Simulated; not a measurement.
# Hf2CS2 MXene bilayer (AA) in a perpendicular field, part 2 of 3

Aim: how the Hf2CS2 MXene bilayer (AA) screens a field along its normal, and what the field does to its bands. A positive field points along +c.

Plane-wave DFT, PBE-D3(BJ), built-in PAW (the session's first sound run).

So far. Step 2 (Relaxing the slab): The lattice constant a goes from 3.289 to 3.408 Å.

## Step 3: Single point, field 0

A sawtooth potential applies the field, turning back in the middle of the vacuum. With the dipole correction the typed value is the field outside the slab. The induced dipole is small, so the SCF threshold is tight.

The cell differs from the one that the last finished run ended in (c 61.841 → 32.426 Å).

The input, input.yaml:

```yaml
crystal:
  lattice:
    - [3.4082015104, 0.0, 0.0]
    - [-1.7041007552, 2.9515890892, 0.0]
    - [0.0, 0.0, 32.4264607205]
  atoms:
    - { symbol: S, position: [0.3333333333, 0.6666666667, 0.2775511049] }
    - { symbol: Hf, position: [0.6666666667, 0.3333333333, 0.3256990674] }
    - { symbol: C, position: [0.0, 0.0, 0.366255991] }
    - { symbol: Hf, position: [0.3333333333, 0.6666666667, 0.4068740163] }
    - { symbol: S, position: [0.6666666667, 0.3333333333, 0.4548406424] }
    - { symbol: S, position: [0.3333333333, 0.6666666667, 0.5451593576] }
    - { symbol: Hf, position: [0.6666666667, 0.3333333333, 0.5931259837] }
    - { symbol: C, position: [0.0, 0.0, 0.633744009] }
    - { symbol: Hf, position: [0.3333333333, 0.6666666667, 0.6743009326] }
    - { symbol: S, position: [0.6666666667, 0.3333333333, 0.7224488951] }
kpoints:
  mp_grid: { grid: [18, 18, 1] }
  band_path:
    path: [[0, 0, 0], [0.5, 0, 0], [0.33333333, 0.33333333, 0], [0, 0, 0]]
    npoints: 16
hamiltonian:
  xc: pbe
  dispersion: d3bj
scf:
  occupations: { method: fermi_dirac, width: 0.02585 }
  convergence: { dr2_threshold: 1.0e-10 }
efield:
  axis: 3
  dipole_correction: true
  ramp_position: 0.97
  ramp_width: 0.06
  amplitude: 0
output:
  dos: { projected: true, e_range: [-6, 5] }
  bader: true
  write_potential: true
  write_density: true
  volumetric_format: npy
  elf: true
```

Launch:

```bash
$ dft run input.yaml --threads 4 --pin off --max-ram 6144MiB --backend cpu --events-out ev --progress --plain --runs-dir out
```

Numbers of over 12 decimals in the logs are rounded to 6 here.

The log of the run:

```text
[...]
Crystal: 10 atoms, lattice volume = 326.198 Å³
Basis set: ecut = 420 eV, 6385 PW (Γ)
Bands: 82, of which v1, the nominal top of the filled ones, is band 68 counted from 1 (67 counted from 0)
Symmetry: 6 space group operations
k-points: 37 of 324 (time reversal used)
[...]
SCF iter   1: F=—  HF=-67010.823618 eV  |F-HF|=—  |Δ(HF+E_count)|=         —  Δρ=2.60e-3  dr2=7.24e-2  ethr=1.77e-3  p=0.000 e·Å  D=2.52e-13 V/Å  ΔV_dip=-0.00 eV  dr2_dipole=1.06e-6  V_vac-E_F(+/−)=6.20/6.20 eV  ⟨swp⟩=8.1  Hψ=12805  notcnv=0  defer=76
efield: sawtooth ramp at fractional position 0.9700 (set: `efield.ramp_position`, or a place that a band, a saddle search or an elastic batch's reference lends), width 0.0600; the density the first Hamiltonian is built on has a dipole p = 0.000 e·Å; the dipole correction subtracts the counter field D = 2.52e-13 V/Å, which shifts the + side's vacuum level by -0.00 eV against the − side's; the planar-averaged density in the ramp window peaks in size at 1.5e-5 e/Å³
[...]
SCF iter   2: F=—  HF=-67010.829635 eV  |F-HF|=—  |Δ(HF+E_count)|=   6.02e-3  Δρ=2.03e-3  dr2=4.53e-2  ethr=5.32e-5  p=-0.000 e·Å  D=-6.30e-5 V/Å  ΔV_dip=0.00 eV  dr2_dipole=1.09e-6  V_vac-E_F(+/−)=6.21/6.20 eV  ⟨swp⟩=3.8  Hψ=6515  notcnv=0  defer=292
[...]
SCF iter  10: F=-67010.822380 eV  HF=-67010.822380 eV  |F-HF|=5.82e-11  |Δ(HF+E_count)|=  4.22e-10  Δρ=7.30e-8  dr2=4.07e-11  ethr=1.00e-12  p=-0.000 e·Å  D=-1.26e-8 V/Å  ΔV_dip=0.00 eV  dr2_dipole=1.02e-13  V_vac-E_F(+/−)=6.15/6.15 eV  ⟨swp⟩=12.2  Hψ=11759  notcnv=0
SCF 1 converged in 10 iterations: F = -67010.822380 eV  dr2 = 4.07e-11
[...]
NSCF: frozen V_eff on 49 k-points
efield: sawtooth ramp at fractional position 0.9700 (kept from the solve that this one continues, or follows in the run), width 0.0600; the density the first Hamiltonian is built on has a dipole p = -0.000 e·Å; the dipole correction subtracts the counter field D = -1.26e-8 V/Å, which shifts the + side's vacuum level by +0.00 eV against the − side's; the planar-averaged density in the ramp window peaks in size at 1.6e-7 e/Å³
[...]
SCF converged after 10 iterations
Free energy (F): -67010.822380 eV
[...]
Internal energy: -67010.818246 eV  (E = F + TS)
E sigma→0 (E₀):  -67010.820313 eV
Entropy (-TS):   -0.004133 eV (-0.413 meV/atom)
Fermi energy:    4.129478 eV
Dipole field:    D = 0.000000 V/Å  (p = 0.000001 e·Å, saw-weighted, corrected)
Work function:   Φ+ = 6.1507 eV   Φ− = 6.1507 eV
Levels:          The Fermi level and band energies are counted from a zero that moves with the ramp; work functions are not
[...]
--- Band table (eV; the first three rows and the last of 37) ---
  k-point 0: bands = [... 64 lower, 4.5824, 4.5824, 4.6386, 4.6386, 5.7524, 5.7524, 5.7658, 5.7658, ... 10 higher]
  k-point 1: bands = [... 64 lower, 4.2065, 4.2594, 4.3945, 4.4492, 5.7303, 5.7733, 5.9318, 5.9570, ... 10 higher]
  k-point 2: bands = [... 64 lower, 3.6492, 4.0309, 4.0439, 4.0984, 5.4783, 5.5542, 6.2665, 6.3022, ... 10 higher]
  k-point 36: bands = [... 64 lower, 1.9526, 1.9584, 2.2278, 2.2278, 7.0017, 7.0172, 7.0172, 7.1072, ... 10 higher]
--- Bader charges: 10 sites ---
  site symbol  charge [e]  shift [e]
     0      S     -0.9876     0.0002
     1     Hf      2.0010     0.0005
     2      C     -2.0236     0.0005
     3     Hf      1.9983     0.0004
     4      S     -0.9881     0.0002
     5      S     -0.9881     0.0002
     6     Hf      1.9983     0.0004
     7      C     -2.0236     0.0005
     8     Hf      2.0010     0.0005
     9      S     -0.9876     0.0002
  estimated error of the sums over rays = 9.5e-4 e
```

It took 42 s on 4 threads of Intel Xeon 6975P-C (Granite Rapids), shared host; peak memory 1.7 GiB.

Numbers from this step:

```
energy at zero smearing   : -67010.8203 eV
work function, upper face : 6.151 eV
dipole along the normal   : 5.83e-7 e·Å
```

Running mean over a fixed 2.7 Å (it still follows the layers) of the planar mean; the ramp of the sawtooth is left out. Electron's electrostatic potential energy less the Fermi level against z:

```tsv
z (Å)	electron's electrostatic potential energy less the Fermi level (eV)
4	6.15
5	6.15
6	6.12
7	5.45
8	1.55
9	-3.36
10	-7.72
11	-8.08
12	-8.31
13	-8.07
14	-7.33
15	-2.03
16	0.939
17	-0.220
18	-5.39
19	-7.92
20	-8.20
21	-8.23
22	-7.94
23	-5.88
24	-0.301
25	4.06
26	6.04
27	6.15
28	6.15
29	6.15
```

The density of states has structure finer than the step of the table below, so its rows give means over 0.25 eV, whole bins alone (the curve runs from -6 to 1.99 eV). Peaks (eV: height): -4.070: 12.5, -3.660: 13.3, -2.860: 13.0, -2.690: 32.2, -2.580: 19.4, -2.060: 16.4, -1.920: 17.4.

Density of states against energy, zero at the Fermi level; means over each step:

```tsv
energy (eV)	density of states (states/eV a cell)
-5.75	0.00430
-5.50	1.08
-5.25	1.97
-5.00	2.55
-4.75	3.23
-4.50	3.97
-4.25	6.78
-4.00	7.02
-3.75	5.91
-3.50	6.77
-3.25	7.09
-3.00	6.53
-2.75	12.3
-2.50	15.0
-2.25	9.63
-2.00	10.9
-1.75	9.23
-1.50	9.20
-1.25	7.93
-1.00	6.34
-0.75	4.75
-0.50	2.49
-0.25	1.75
0.00	1.96
0.25	1.82
0.50	1.66
0.75	1.79
1.00	1.99
1.25	2.31
1.50	2.90
1.75	2.12
```

Projected DOS per atom over height of the atomic layer and energy from the Fermi level. Layers: S Hf C Hf S S Hf C Hf S from below.

Ten even steps from '_' (0.00 states/eV) to '@' (2.02 states/eV), each cell a mean:
```
__..__::____::__..__
__::__::____::__::__
__..__..____..__..__
__..__..____..__..__
__..__..____..__..__
..______....______..
..______....______..
--__::__----__::__--
++..--..====..--..++
##::::::####::::::##
**::::--####--::::**
**--====****====--**
%%##@@++++++++@@##%%
--::==--++++--==::--
**::::..----..::::**
==::::::----::::::==
--::::::++++::::::--
::::::::----::::::::
....::........::....
__......____......__
____________________
____________________
```
Columns: height of the atomic layer (Å) from 9 to 23.4 (not evenly spaced); rows upwards: energy from the Fermi level (eV) from -5.96 to 1.96.

The electronic bands at the labelled points (eV, zero at the Fermi level):

```tsv
point	band 65	band 66	band 67	band 68	band 69	band 70	band 71	band 72
Γ	0.45	0.45	0.51	0.51	1.62	1.62	1.64	1.64
halfway	-0.80	-0.74	-0.69	-0.62	0.41	0.58	3.03	3.06
M	-1.29	-1.10	-0.67	-0.58	-0.31	-0.16	2.73	2.84
halfway	-2.01	-1.97	-1.55	-1.28	1.05	1.21	3.57	3.67
K	-2.18	-2.17	-1.90	-1.90	2.87	2.89	2.89	2.98
halfway	-1.45	-1.43	-1.07	-0.94	1.54	1.75	1.79	1.80
Γ	0.45	0.45	0.51	0.51	1.62	1.62	1.64	1.64
```

ELF in the ca plane at fractional y = 0.333, with atoms of Hf and S within 0.2 Å of it. It is the smooth field of the valence electrons, not physical close to the nuclei.

Ten even steps from '0' (0.00) to '9' (0.91), each cell a mean:
```
00000000000000000235642344224311158999830135
00000000000000000012213798611212478769961012
00000000000000000000015889721122587107982000
00000000000000000001114899721222587338972001
00000000000000000123422577412311368889950023
00000000000000001357763121245411136888610257
00000000000000013678886312577421112332101478
00000000000000013688887423677422211111001588
00000000000000012578875211366411114665300378
```
Columns run along c (16.0 Å, from fractional 0.05 to 0.55 of the cell), rows up along a (3.4 Å). Atoms in or near the plane, at fractional coordinates: Hf at (0.33, 0.67), S at (0.45, 0.67).

Valence density in the ca plane at fractional y = 0.333, with atoms of Hf and S within 0.2 Å of it. It is the smooth field of the valence electrons, not physical close to the nuclei.

Ten steps, logarithmic in the rise over the least value, from '0' (0 e/Å³) to '9' (30 e/Å³), each cell a mean:
```
00000000000000001113432111111122221000011113
00000000000000000136874100001233332100000136
00000000000000000158996200001232132100000158
00000000000000000147985200001232232100000147
00000000000000001125653110001123321000001125
00000000000000011111221111111112110000011111
00000000000000111111111111122111000000111111
00000000000000112111011111222110000000112111
00000000000000011111111111111111100000011111
```
Columns run along c (16.0 Å, from fractional 0.10 to 0.59 of the cell), rows up along a (3.4 Å). Atoms in or near the plane, at fractional coordinates: Hf at (0.33, 0.67), S at (0.45, 0.67).

Electrostatic potential energy in the ca plane at fractional y = 0.333, with atoms of Hf and S within 0.2 Å of it. With pseudopotentials it is smooth inside the atoms' cores, unlike the true potential.

Ten even steps from '0' (-33 eV) to '9' (10 eV), each cell a mean:
```
99999999999999999999887423578887787657899999
99999999999999999999874000268888873002799999
99999999999999999999872000057899871120589999
99999999999999999999873000058888872010699999
99999999999999999999985201478888886224899999
99999999999999999999887656788877778778999998
99999999999999999998888888888875578899999988
99999999999999999998788888888765568999999988
99999999999999999998888777888876678889999998
```
Columns run along c (16.0 Å, from fractional 0.05 to 0.55 of the cell; values clipped at the 3rd and 97th percentile), rows up along a (3.4 Å). Atoms in or near the plane, at fractional coordinates: Hf at (0.33, 0.67), S at (0.45, 0.67).

The work function of the upper face is 6.15 eV.

## Step 4: Single point, field 0.1 V/Å

Changes to input.yaml since step 3:

```diff
@@ -32,6 +32,4 @@
   ramp_width: 0.06
-  amplitude: 0
+  amplitude: 0.1
 output:
-  dos: { projected: true, e_range: [-6, 5] }
-  bader: true
   write_potential: true
@@ -39,2 +37 @@
   volumetric_format: npy
-  elf: true
```

The log of the run:

```text
[...]
Crystal: 10 atoms, lattice volume = 326.198 Å³
Basis set: ecut = 420 eV, 6385 PW (Γ)
Bands: 82, of which v1, the nominal top of the filled ones, is band 68 counted from 1 (67 counted from 0)
Symmetry: 6 space group operations
k-points: 37 of 324 (time reversal used)
[...]
k-point 0: bands = [... 64 lower, 4.5813, 4.5813, 4.6392, 4.6392, 5.7501, 5.7501, 5.7677, 5.7677, ... 10 higher]
  k-point 1: bands = [... 64 lower, 4.2054, 4.2601, 4.3934, 4.4498, 5.7292, 5.7739, 5.9303, 5.9581, ... 10 higher]
  k-point 2: bands = [... 64 lower, 3.6488, 4.0309, 4.0428, 4.0991, 5.4775, 5.5546, 6.2652, 6.3030, ... 10 higher]
  k-point 36: bands = [... 64 lower, 1.9601, 1.9682, 2.2269, 2.2285, 7.0012, 7.0165, 7.0165, 7.1070, ... 10 higher]
[key lines of the parts left out:]
SCF converged after 14 iterations
Free energy (F): -67010.826876 eV
Fermi energy:    4.129411 eV
Dipole field:    D = 0.049879 V/Å  (p = 0.089916 e·Å, saw-weighted, corrected)
```

Elapsed: 31 s, on 4 threads; peak memory 1.6 GiB; 2 min of CPU time.

The dipole is 0.0899 e·Å.

## Step 5: Atoms held, field -0.1 V/Å

Changes to input.yaml since step 4:

```diff
@@ -32,3 +32,3 @@
   ramp_width: 0.06
-  amplitude: 0.1
+  amplitude: -0.1
 output:
```

The log of the run:

```text
[...]
Crystal: 10 atoms, lattice volume = 326.198 Å³
Basis set: ecut = 420 eV, 6385 PW (Γ)
Bands: 82, of which v1, the nominal top of the filled ones, is band 68 counted from 1 (67 counted from 0)
Symmetry: 6 space group operations
k-points: 37 of 324 (time reversal used)
[...]
k-point 0: bands = [... 64 lower, 4.5813, 4.5813, 4.6392, 4.6392, 5.7501, 5.7501, 5.7677, 5.7677, ... 10 higher]
  k-point 1: bands = [... 64 lower, 4.2054, 4.2601, 4.3934, 4.4498, 5.7292, 5.7739, 5.9303, 5.9581, ... 10 higher]
  k-point 2: bands = [... 64 lower, 3.6488, 4.0309, 4.0428, 4.0991, 5.4775, 5.5546, 6.2652, 6.3030, ... 10 higher]
  k-point 36: bands = [... 64 lower, 1.9601, 1.9682, 2.2269, 2.2285, 7.0012, 7.0165, 7.0165, 7.1070, ... 10 higher]
[key lines of the parts left out:]
SCF converged after 14 iterations
Free energy (F): -67010.826876 eV
Fermi energy:    4.129411 eV
Dipole field:    D = -0.049884 V/Å  (p = -0.089925 e·Å, saw-weighted, corrected)
```

The job ended after 31 s (4 threads; peak memory 1.6 GiB).

The dipole is -0.0899 e·Å.

## Step 6: Single point, field 0.2 V/Å

Changes to input.yaml since step 5:

```diff
@@ -32,3 +32,3 @@
   ramp_width: 0.06
-  amplitude: -0.1
+  amplitude: 0.2
 output:
```

The log of the run:

```text
[...]
Crystal: 10 atoms, lattice volume = 326.198 Å³
Basis set: ecut = 420 eV, 6385 PW (Γ)
Bands: 82, of which v1, the nominal top of the filled ones, is band 68 counted from 1 (67 counted from 0)
Symmetry: 6 space group operations
k-points: 37 of 324 (time reversal used)
[...]
k-point 0: bands = [... 64 lower, 4.5782, 4.5782, 4.6410, 4.6410, 5.7450, 5.7450, 5.7716, 5.7716, ... 10 higher]
  k-point 1: bands = [... 64 lower, 4.2022, 4.2620, 4.3904, 4.4516, 5.7262, 5.7757, 5.9262, 5.9609, ... 10 higher]
  k-point 2: bands = [... 64 lower, 3.6475, 4.0310, 4.0398, 4.1008, 5.4752, 5.5555, 6.2618, 6.3051, ... 10 higher]
  k-point 36: bands = [... 64 lower, 1.9635, 1.9834, 2.2258, 2.2292, 6.9997, 7.0146, 7.0146, 7.1073, ... 10 higher]
[key lines of the parts left out:]
SCF converged after 14 iterations
Free energy (F): -67010.840364 eV
Fermi energy:    4.129192 eV
Dipole field:    D = 0.099765 V/Å  (p = 0.179845 e·Å, saw-weighted, corrected)
```

The job ended after 30 s (4 threads; peak memory 1.6 GiB).

The dipole is 0.180 e·Å.

## Step 7: Single point, field -0.2 V/Å

Changes to input.yaml since step 6:

```diff
@@ -32,3 +32,3 @@
   ramp_width: 0.06
-  amplitude: 0.2
+  amplitude: -0.2
 output:
```

The log of the run:

```text
[...]
Crystal: 10 atoms, lattice volume = 326.198 Å³
Basis set: ecut = 420 eV, 6385 PW (Γ)
Bands: 82, of which v1, the nominal top of the filled ones, is band 68 counted from 1 (67 counted from 0)
Symmetry: 6 space group operations
k-points: 37 of 324 (time reversal used)
[...]
k-point 0: bands = [... 64 lower, 4.5782, 4.5782, 4.6410, 4.6410, 5.7450, 5.7450, 5.7716, 5.7716, ... 10 higher]
  k-point 1: bands = [... 64 lower, 4.2022, 4.2620, 4.3904, 4.4516, 5.7262, 5.7757, 5.9262, 5.9609, ... 10 higher]
  k-point 2: bands = [... 64 lower, 3.6475, 4.0310, 4.0398, 4.1008, 5.4752, 5.5555, 6.2618, 6.3051, ... 10 higher]
  k-point 36: bands = [... 64 lower, 1.9635, 1.9834, 2.2258, 2.2292, 6.9997, 7.0146, 7.0146, 7.1073, ... 10 higher]
[key lines of the parts left out:]
SCF converged after 14 iterations
Free energy (F): -67010.840364 eV
Fermi energy:    4.129191 eV
Dipole field:    D = -0.099770 V/Å  (p = -0.179853 e·Å, saw-weighted, corrected)
```

Run time: 32 s. Hardware: 4 threads; peak memory 1.6 GiB; 2 min of CPU time.

The dipole is -0.180 e·Å.

## Step 8: Atoms held, field 0.35 V/Å

Changes to input.yaml since step 7:

```diff
@@ -32,4 +32,6 @@
   ramp_width: 0.06
-  amplitude: -0.2
+  amplitude: 0.35
 output:
+  dos: { projected: true, e_range: [-6, 5] }
+  bader: true
   write_potential: true
@@ -37 +39,2 @@
   volumetric_format: npy
+  elf: true
```

The log of the run:

```text
[...]
Crystal: 10 atoms, lattice volume = 326.198 Å³
Basis set: ecut = 420 eV, 6385 PW (Γ)
Bands: 82, of which v1, the nominal top of the filled ones, is band 68 counted from 1 (67 counted from 0)
Symmetry: 6 space group operations
k-points: 37 of 324 (time reversal used)
[...]
--- Bader charges: 10 sites ---
  site symbol  charge [e]  shift [e]
     0      S     -1.0045     0.0002
     1     Hf      2.0007     0.0005
     2      C     -2.0251     0.0005
     3     Hf      1.9981     0.0004
     4      S     -0.9879     0.0002
     5      S     -0.9882     0.0002
     6     Hf      1.9984     0.0004
     7      C     -2.0220     0.0005
     8     Hf      2.0011     0.0005
     9      S     -0.9706     0.0002
  estimated error of the sums over rays = 9.2e-4 e
[key lines of the parts left out:]
SCF converged after 17 iterations
Free energy (F): -67010.877461 eV
Fermi energy:    4.128459 eV
Dipole field:    D = 0.174616 V/Å  (p = 0.314777 e·Å, saw-weighted, corrected)
```

It took 48 s on 4 threads; peak memory 1.7 GiB.

The dipole is 0.315 e·Å.

## Step 9: Response, atoms held

This step: plane-wave DFT, PBE-D3(BJ), built-in PAW; response to a field along the normal, atoms held.

The dipoles give the slope, and the difference of two potentials shows where the field is screened.

This step gave:

| Item | Value |
| --- | --- |
| equivalent conductor thickness p/(ε₀AE) | 16.17 Å |
| distance between the outer atoms | 14.43 Å |

The dipole of the cell by applied field:

```tsv
applied field (V/Å)	dipole of the cell (e·Å)
-0.200	-0.180
-0.100	-0.0899
0.000	5.8e-7
0.100	0.0899
0.200	0.180
0.350	0.315
```

Local field over the applied field, running mean. From the potentials at -0.1 and 0.1 V/Å; running mean over 2.5 Å. The local field over applied field by z:

```tsv
z (Å)	local field over applied field
4.5	0.999
5.0	0.998
5.5	0.993
6.0	0.978
6.5	0.936
7.0	0.842
7.5	0.689
8.0	0.511
8.5	0.328
9.0	0.172
9.5	0.0754
10.0	0.0411
10.5	0.0312
11.0	0.0304
11.5	0.0277
12.0	0.0195
12.5	0.0121
13.0	0.00761
13.5	0.00743
14.0	0.00836
14.5	0.00900
15.0	0.0106
15.5	0.0129
16.0	0.0132
16.5	0.0132
17.0	0.0127
17.5	0.0102
18.0	0.00887
18.5	0.00828
19.0	0.00724
19.5	0.00805
20.0	0.0130
20.5	0.0208
21.0	0.0286
21.5	0.0303
22.0	0.0320
22.5	0.0437
23.0	0.0855
23.5	0.191
24.0	0.355
24.5	0.538
25.0	0.714
25.5	0.860
26.0	0.945
26.5	0.981
27.0	0.994
27.5	0.998
28.0	0.999
```

[end of part 2 of 3]

[Logs are printed without paths, hosts, clocks, repeated set-up lines and the standing remarks that a program may print on its own settings, such as how far it seeks lower states.]

[Hosts, paths, dates, database ids (printed as entryN), source tags and the programs' standing remarks are cut or masked in the printed files.]

[Maps of the electrostatic potential energy from the program leave out the sawtooth potential of an applied field or a dipole correction, so their vacuum need not be flat; planar profiles and work functions include it.]
